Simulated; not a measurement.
# KMnF3 (cubic perovskite) (Pm-3m): how robust is the cRPA U?, part 2 of 2

Wanted: the sensitivity and cost of U and J for KMnF3 (cubic perovskite) (Pm-3m).

Constrained RPA on LDA, plane waves, PAW.

So far. Step 4 (Changed: 2×2×2 mesh): On the Mn d shell, screening brings the on-site interaction from 20.8 eV down to U = 7.39 eV. Step 6 (Changed: smooth pair densities): On the Mn d shell, screening brings the on-site interaction from 20.5 eV down to U = 7.05 eV.

The structure was built from a prototype and need not be the compound's stable phase.

## 8. Changed: potentials

This step: constrained RPA on LDA, plane waves, norm-conserving pseudopotentials.

Contents of input.yaml:

```yaml
crystal:
  lattice:
    - [0.0, -3.86870287, 0.0]
    - [0.0, 0.0, 3.86870287]
    - [-3.86870287, 0.0, 0.0]
  atoms:
    - { symbol: K, position: [0.0, 0.0, 0.0] }
    - { symbol: Mn, position: [0.5, 0.5, 0.5] }
    - { symbol: F, position: [0.5, 0.5, 0.0] }
    - { symbol: F, position: [0.5, 0.0, 0.5] }
    - { symbol: F, position: [0.0, 0.5, 0.5] }
kpoints:
  mp_grid: { grid: [8, 8, 8] }
hamiltonian:
  xc: lda
  pseudopotentials: { kind: nc }
scf:
  occupations: { method: gaussian, width: 0.08 }
  n_extra_bands: 19
  max_iter: 150
  lower_state_search: "off"
output:
  crpa:
    kmesh: [4, 4, 4]
    target_bands: [v3, c2]
    projections: [{ species: Mn, l: d, shell: 3 }]
```

Run with:

```
dft run input.yaml --threads 4 --pin off --max-ram 9216MiB --backend cpu --events-out ev --progress --plain --runs-dir out
```

Numbers of over 12 decimals in the logs are rounded to 6 here.

The log of the run:

```text
[...]
Crystal: 5 atoms, lattice volume = 57.902 Å³
Basis set: ecut = 1306.14654 eV, 6187 PW (Γ)
Bands: 42, of which v1, the nominal top of the filled ones, is band 23 counted from 1 (22 counted from 0)
Symmetry: 48 space group operations
[...]
k-points: 35 of 512
[...]
χ-basis size per q: N_G = 203..228
[...]
screened: U = 7.0731 eV, U' = 5.9491 eV, J = 0.5676 eV
      screened d-shell averages: U_bar = F0 = 6.1739 eV, J_bar = 0.7924 eV
      screened, to within: U = 1.7e-2 eV, U' = 1.7e-2 eV, J = 9.5e-4 eV
      screened d-shell averages, to within: U_bar = 1.5e-2 eV, J_bar = 1.4e-3 eV
      bare: V = 20.5354 eV, V' = 19.1080 eV, J = 0.6931 eV
      bare d-shell averages: V_bar = F0 = 19.3935 eV, J_bar = 0.9786 eV
[...]
[key lines of the parts left out:]
SCF converged after 13 iterations
Free energy (F): -5784.608845 eV
Fermi energy:    10.488079 eV
```

The job ended after 3.3 min (4 threads of Arm Neoverse V2, shared host; peak memory 1.2 GiB; 13 min of CPU time).

Numbers from this step:

```
U                                                 : 7.073 eV
U prime (inter-orbital)                           : 5.949 eV
J                                                 : 0.5676 eV
bare V                                            : 20.54 eV
bare J                                            : 0.6931 eV
stated bound on U                                 : 0.01619 eV
U over bare V                                     : 0.3444
electrons in the window                           : 5.000
head of the constrained inverse dielectric matrix : 0.3859
least eigenvalue of the projection's overlap      : 0.7624
target functions                                  : 5
bands in the sums                                 : 50
width of the target bands                         : 3.358 eV
weight of the projected orbitals in the window    : 0.8925
```

On the Mn d shell, screening brings the on-site interaction from 20.5 eV down to U = 7.07 eV.

## 9. Changed: volume +3 %

This step: constrained RPA on LDA, plane waves, PAW.

The cell differs from the one that the last finished run ended in (a 3.869 → 3.907 Å, b 3.869 → 3.907 Å, c 3.869 → 3.907 Å).

Changes to input.yaml since step 8:

```diff
@@ -2,5 +2,5 @@
   lattice:
-    - [0.0, -3.86870287, 0.0]
-    - [0.0, 0.0, 3.86870287]
-    - [-3.86870287, 0.0, 0.0]
+    - [0.0, -3.9070093501, 0.0]
+    - [0.0, 0.0, 3.9070093501]
+    - [-3.9070093501, 0.0, 0.0]
   atoms:
@@ -15,3 +15,2 @@
   xc: lda
-  pseudopotentials: { kind: nc }
 scf:
@@ -26 +25,6 @@
     projections: [{ species: Mn, l: d, shell: 3 }]
+  local_orbitals:
+    kmesh: [8, 8, 8]
+    orbitals: [{ species: Mn, l: d, shell: 3 }]
+    window: { bands: [v3, c2] }
+    seedname: lo
```

The log of the run:

```text
[...]
Crystal: 5 atoms, lattice volume = 59.639 Å³
Basis set: ecut = 420 eV, 1189 PW (Γ)
Bands: 42, of which v1, the nominal top of the filled ones, is band 23 counted from 1 (22 counted from 0)
Symmetry: 48 space group operations
[...]
k-points: 35 of 512
[...]
χ-basis size per q: N_G = 203..228
[...]
screened: U = 7.0306 eV, U' = 5.9035 eV, J = 0.5713 eV
      screened d-shell averages: U_bar = F0 = 6.1290 eV, J_bar = 0.7968 eV
      screened, to within: U = 1.6e-2 eV, U' = 1.6e-2 eV, J = 9.2e-4 eV
      screened d-shell averages, to within: U_bar = 1.4e-2 eV, J_bar = 1.3e-3 eV
      bare: V = 20.5293 eV, V' = 19.1024 eV, J = 0.6949 eV
      bare d-shell averages: V_bar = F0 = 19.3878 eV, J_bar = 0.9802 eV
[...]
[key lines of the parts left out:]
SCF converged after 8 iterations
Free energy (F): -7720.837882 eV
Fermi energy:    9.903211 eV
```

Elapsed: 45 s, on 4 threads; peak memory 0.57 GiB; 2.8 min of CPU time.

Numbers from this step:

- U: 7.031 eV
- U prime (inter-orbital): 5.904 eV
- J: 0.5713 eV
- bare V: 20.53 eV
- bare J: 0.6949 eV
- stated bound on U: 0.01532 eV
- U over bare V: 0.3425
- electrons in the window: 5.000
- head of the constrained inverse dielectric matrix: 0.3857
- least eigenvalue of the projection's overlap: 0.7391
- target functions: 5
- bands in the sums: 50
- r.m.s. miss of the model bands: 5.46e-5 eV
- width of the target bands: 3.283 eV
- weight of the projected orbitals in the window: 0.8854

On the Mn d shell, screening brings the on-site interaction from 20.5 eV down to U = 7.03 eV.

## 10. Side by side

Times are wall times on 4 threads of Arm Neoverse V2, shared host, good to a factor of about two.

```tsv
run	bare V (eV)	U (eV)	J (eV)	bound on U (eV)	width (eV)	time
target window	20.51	7.006	0.570	0.0168	3.47	51 s
6×6×6 mesh	20.50	7.005	0.570	0.0162	3.47	5.2 min
2×2×2 mesh	20.78	7.394	0.577	0.0119	3.47	6.8 s
smooth pair densities	20.51	7.054	0.597	0.0021	3.47	70 s
potentials	20.54	7.073	0.568	0.0162	3.36	3.3 min
volume +3 %	20.53	7.031	0.571	0.0153	3.28	45 s
```

## 11. Summary of results

```json
{"target window": "U 7.01 eV, J 0.57 eV", "6×6×6 mesh": "U 7.00 eV, J 0.57 eV", "2×2×2 mesh": "U 7.39 eV, J 0.58 eV", "smooth pair densities": "U 7.05 eV, J 0.60 eV", "potentials": "U 7.07 eV, J 0.57 eV", "volume +3 %": "U 7.03 eV, J 0.57 eV"}
```

6×6×6 mesh moves U by −0.001 eV (within the solver's bounds, for the mean over orbitals) at 6.2 times the time. 2×2×2 mesh moves U by +0.39 eV at 0.13 times the time. Smooth pair densities moves U by +0.05 eV. Potentials moves U by +0.07 eV at 3.9 times the time. Volume +3 % moves U by +0.02 eV (within the solver's bounds, for the mean over orbitals). The printed bound covers the solver alone, not the mesh. The parent state is non-magnetic and the interaction static (zero frequency); U depends on the window and the orbitals, so it belongs to this model alone.

[Paths, hosts, dates, memory and timing lines, banners, echoed tables and standing remarks are left out of the program output.]

[Logs are printed without paths, hosts, clocks, repeated set-up lines and the standing remarks that a program may print on its own settings, such as how far it seeks lower states.]

[Runs of the session that timed out or met a known fault of the program may be left out.]

[Hosts, paths, dates, database ids (printed as entryN), source tags and the programs' standing remarks are cut or masked in the printed files.]
